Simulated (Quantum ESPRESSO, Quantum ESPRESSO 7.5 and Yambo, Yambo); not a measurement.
**Quasiparticle gap of HgBr2 (2H monolayer) in Yambo**

How does a plane-wave GW calculation on HgBr2 (2H monolayer) run from the first input to the gap?

Calculated with Quantum ESPRESSO 7.5 and Yambo 5.3.0; PBE and many-body steps on it, plane waves.

Report form: the programs' logs are mostly left out.

### Step 1. The starting structure

The cell holds 3 atoms: 1 Hg and 2 Br. Its edges and angles: a = 3.945 Å, b = 3.945 Å, c = 15.000 Å, α = 90.0°, β = 90.0°, γ = 120.0°. Vacuum lies along c.

Coordinates:

```cif
data_structure
_symmetry_space_group_name_H-M 'P 1'
_symmetry_Int_Tables_number 1
_cell_length_a 3.9452
_cell_length_b 3.9452
_cell_length_c 15.0000
_cell_angle_alpha 90.000
_cell_angle_beta 90.000
_cell_angle_gamma 120.000
_cell_volume 202.19
loop_
_atom_site_label
_atom_site_type_symbol
_atom_site_fract_x
_atom_site_fract_y
_atom_site_fract_z
_atom_site_occupancy
Hg1 Hg 0.33333 0.66667 0.50000 1
Br2 Br 0.66667 0.33333 0.61817 1
Br3 Br 0.66667 0.33333 0.38183 1
```

The structure was relaxed with PBE. The runs that relaxed it are not among those shown. Spin-orbit coupling is left out unless a step names it.

### Step 2. Ground state

This step: Quantum ESPRESSO 7.5; DFT, PBE, plane waves, norm-conserving pseudopotentials.

The ground-state density comes first.

The input, pw.in:

```
&control
  calculation = 'scf'
  prefix = 'x'
  outdir = 'o'
  pseudo_dir = 'pseudo'
/
&system
  ibrav = 0
  nat = 3
  ntyp = 2
  ecutwfc = 76.0
  nbnd = 32
  force_symmorphic = .true.
/
&electrons
  conv_thr = 1e-10
  electron_maxstep = 80
  mixing_beta = 0.5
/
ATOMIC_SPECIES
  Hg 200.59 Hg.upf
  Br 79.904 Br.upf
CELL_PARAMETERS angstrom
  3.9452135888 -0.0000000002 0.0000000000
  -1.9726067942 3.4166551913 0.0000000000
  0.0000000000 0.0000000000 15.0000000000
ATOMIC_POSITIONS crystal
  Hg 0.3333333333 0.6666666667 0.5000000000
  Br 0.6666666667 0.3333333333 0.6181663022
  Br 0.6666666667 0.3333333333 0.3818336978
K_POINTS automatic
  9 9 1 0 0 0
```

Run with:

```
> OMP_NUM_THREADS=1 mpirun -n 4 pw.x -nk 4 -in pw.in > pw.out
```

It took 32 s on 4 MPI ranks of Arm Neoverse V1, shared host; peak memory 0.68 GiB.

This step gave:

* total energy: -11902.4862 eV
* gap: 1.736 eV
* k of the valence top: 0, 0, 0
* k of the conduction bottom: 0, 0, 0
* least direct gap: 1.736 eV

The gap is direct, at Γ.

### Step 3. Bands along the symmetry lines

The cheap functional maps the bands first; the places of the edges decide which points the dearer methods must see.

The input, pw.in:

```
&control
  calculation = 'bands'
  prefix = 'x'
  outdir = 'o'
  pseudo_dir = 'pseudo'
/
&system
  ibrav = 0
  nat = 3
  ntyp = 2
  ecutwfc = 76.0
  nbnd = 33
  force_symmorphic = .true.
/
&electrons
  conv_thr = 1e-9
  electron_maxstep = 80
  diago_full_acc = .true.
  diago_thr_init = 5e-6
/
ATOMIC_SPECIES
  Hg 200.59 Hg.upf
  Br 79.904 Br.upf
CELL_PARAMETERS angstrom
  3.9452135888 -0.0000000002 0.0000000000
  -1.9726067942 3.4166551913 0.0000000000
  0.0000000000 0.0000000000 15.0000000000
ATOMIC_POSITIONS crystal
  Hg 0.3333333333 0.6666666667 0.5000000000
  Br 0.6666666667 0.3333333333 0.6181663022
  Br 0.6666666667 0.3333333333 0.3818336978
K_POINTS crystal
  25
  0.00000000 0.00000000 0.00000000 1
  0.06250000 0.00000000 0.00000000 1
  0.12500000 0.00000000 0.00000000 1
  0.18750000 0.00000000 0.00000000 1
  0.25000000 0.00000000 0.00000000 1
  0.31250000 0.00000000 0.00000000 1
  0.37500000 0.00000000 0.00000000 1
  0.43750000 0.00000000 0.00000000 1
  0.50000000 0.00000000 0.00000000 1
  0.47916667 0.04166667 0.00000000 1
  0.45833333 0.08333333 0.00000000 1
  0.43750000 0.12500000 0.00000000 1
  0.41666666 0.16666666 0.00000000 1
  0.39583333 0.20833333 0.00000000 1
  0.37500000 0.25000000 0.00000000 1
  0.35416666 0.29166666 0.00000000 1
  0.33333333 0.33333333 0.00000000 1
  0.29166666 0.29166666 0.00000000 1
  0.25000000 0.25000000 0.00000000 1
  0.20833333 0.20833333 0.00000000 1
  0.16666666 0.16666666 0.00000000 1
  0.12500000 0.12500000 0.00000000 1
  0.08333333 0.08333333 0.00000000 1
  0.04166667 0.04166667 0.00000000 1
  0.00000000 0.00000000 0.00000000 1
```

Wall time 20 s (4 MPI ranks); peak memory 0.52 GiB.

This step gave:

- gap: 1.736 eV
- k of the valence top: 0, 0, 0
- k of the conduction bottom: 0, 0, 0
- least direct gap: 1.736 eV

The gap is 1.736 eV, as in the run before at this level.

Electronic bands along the path, in eV, zero at the top of the highest filled band:

```
  point  band 24  band 25  band 26  band 27  band 28  band 29  band 30  band 31
      Γ    -0.17    -0.17     0.00     0.00     1.74     5.61     6.60     7.39
halfway    -1.32    -0.63    -0.47    -0.04     2.48     6.14     7.12     7.45
      M    -2.02    -1.07    -0.10    -0.08     2.08     5.43     7.15     8.31
halfway    -2.05    -1.47    -0.43    -0.07     2.35     5.57     7.80     7.90
      K    -1.94    -1.63    -0.75    -0.04     2.53     5.38     8.13     8.81
halfway    -1.45    -0.98    -0.46    -0.12     2.58     6.34     7.12     7.58
      Γ    -0.17    -0.17     0.00     0.00     1.74     5.61     6.60     7.39
```

### Step 4. Empty states on the mesh, 9×9×1 mesh, 93 bands

The sums over transitions need many empty states on a uniform mesh; this step solves for them.

The input, pw.in:

```
&control
  calculation = 'nscf'
  prefix = 'x'
  outdir = 'o'
  pseudo_dir = 'pseudo'
/
&system
  ibrav = 0
  nat = 3
  ntyp = 2
  ecutwfc = 76.0
  nbnd = 93
  force_symmorphic = .true.
/
&electrons
  conv_thr = 1e-9
  electron_maxstep = 80
  diago_full_acc = .true.
  diago_thr_init = 5e-6
/
ATOMIC_SPECIES
  Hg 200.59 Hg.upf
  Br 79.904 Br.upf
CELL_PARAMETERS angstrom
  3.9452135888 -0.0000000002 0.0000000000
  -1.9726067942 3.4166551913 0.0000000000
  0.0000000000 0.0000000000 15.0000000000
ATOMIC_POSITIONS crystal
  Hg 0.3333333333 0.6666666667 0.5000000000
  Br 0.6666666667 0.3333333333 0.6181663022
  Br 0.6666666667 0.3333333333 0.3818336978
K_POINTS automatic
  9 9 1 0 0 0
```

Run time: 48 s. Hardware: 4 MPI ranks; peak memory 0.83 GiB.

Numbers from this step:

```yaml
gap: 1.736 eV
k_of_the_valence_top: 0, 0, 0
k_of_the_conduction_bottom: 0, 0, 0
least_direct_gap: 1.736 eV
k_points_computed: 12
lowest_point_of_the_top_converged_band_above_the_valence_top: 29.20 eV
```

On this mesh the gap is 1.736 eV.

### Step 5. Conversion and set-up

This step: Yambo 5.3.0; conversion and set-up on PBE, plane waves, norm-conserving pseudopotentials.

The states are converted to the many-body program's format and the q mesh is built.

Run with:

```
> (cd o/x.save; p2y > p2y.log; mv SAVE ../..); yambo > setup.log
```

### Step 6. Screening and self-energy, 9×9×1 mesh, 93 bands, screening to 74.8 eV

G0W0 replaces the xc potential by the self-energy, built once from these orbitals. Only a window of levels is corrected, while the sums run over the empty bands that the input names.

This step: G0W0 on PBE, plane waves, norm-conserving pseudopotentials.

The input, gw1.in:

```
HF_and_locXC
gw0
dyson
ppa
em1d
rim_cut
rim_w
RandQpts= 3000000
RandGvec= 100 RL
CUTGeo= "slab z"
RandGvecW= 9 RL
EXXRLvcs= 76 Ry
VXCRLvcs= 304 Ry
Chimod= "HARTREE"
% BndsRnXp
 1 | 93 |
%
NGsBlkXp= 5.5 Ry
% LongDrXp
 1 | 1 | 0 |
%
% GbndRnge
 1 | 93 |
%
DysSolver= "n"
ExtendOut
PPAPntXp= 27.21138 eV
% QPkrange
 1 | 1 | 26 | 29 |
%
```

Run with:

```
> OMP_NUM_THREADS=1 mpirun -n 4 yambo -F gw1.in -J gw1 -C gw1 > gw1.log
```

Numbers from this step:

- G0W0 gap on the points computed: 3.881 eV
- starting gap on the mesh: 1.736 eV
- k of the valence top: 0, 0, 0
- k of the conduction bottom: 0, 0, 0
- least direct G0W0 gap on the computed points: 3.881 eV
- Z at the valence top: 0.7827
- Z at the conduction bottom: 0.8153

The gap on the mesh goes from 1.74 eV to 3.88 eV, a correction of +2.15 eV.

Limits: finite bands, cutoff and mesh; no spin-orbit coupling. v1 is the top filled band, c1 the lowest empty one. Levels before and after the correction, in eV, zero at the valence-band top of each column:

```
           conduction bottom  valence top
Kohn-Sham               1.74         0.00
     G0W0               3.88         0.00
```

```
             level  energy (eV)
Kohn-Sham  Γ v2-v1        0.000
Kohn-Sham     Γ c1        1.736
Kohn-Sham     Γ c2        5.614
     G0W0  Γ v2-v1        0.000
     G0W0     Γ c1        3.881
     G0W0     Γ c2        7.860
```

### Step 7. Where the time went

Times are wall times on the hardware named with each run, good to a factor of about two.

```
                          step     time  memory (GiB)
                  ground state     32 s          0.68
bands along the symmetry lines     20 s          0.52
      empty states on the mesh     48 s          0.83
```

### Step 8. What came out

| Property | Result |
| --- | --- |
| PBE gap | 1.74 eV, direct |
| G0W0 gap on the mesh | 3.88 eV |
| GW settings | 9×9×1 mesh, 93 bands, screening to 74.8 eV, Godby-Needs plasmon pole |
| known limits | not at the basis limit; no spin-orbit coupling |

**Reading.** G0W0 moves the gap on the mesh from 1.74 eV to 3.88 eV (+2.15 eV), with Z of 0.78 and 0.82 at the edges. Only 1 of the mesh's irreducible points was corrected, so a valley elsewhere could overtake. The dearest step here is «screening and self-energy». Bands and cutoff are finite, so the gap is not at the basis limit. The miss can reach some tenths of an eV and take either sign; the mesh is an error of its own. In the G0W0 run levels were corrected at 1 k point alone, so a gap called «on the mesh» is the least over those, and an edge elsewhere would be missed. The many-body steps are scalar-relativistic: spin-orbit coupling is not in them.

[Paths, hosts, dates, memory and timing lines, banners, echoed tables and standing remarks are left out of the program output.]

[Logs are printed without paths, hosts, clocks, repeated set-up lines and the standing remarks that a program may print on its own settings, such as how far it seeks lower states.]

[Runs of the session that timed out or met a known fault of the program may be left out.]

[Hosts, paths, dates, database ids (printed as entryN), source tags and the programs' standing remarks are cut or masked in the printed files.]
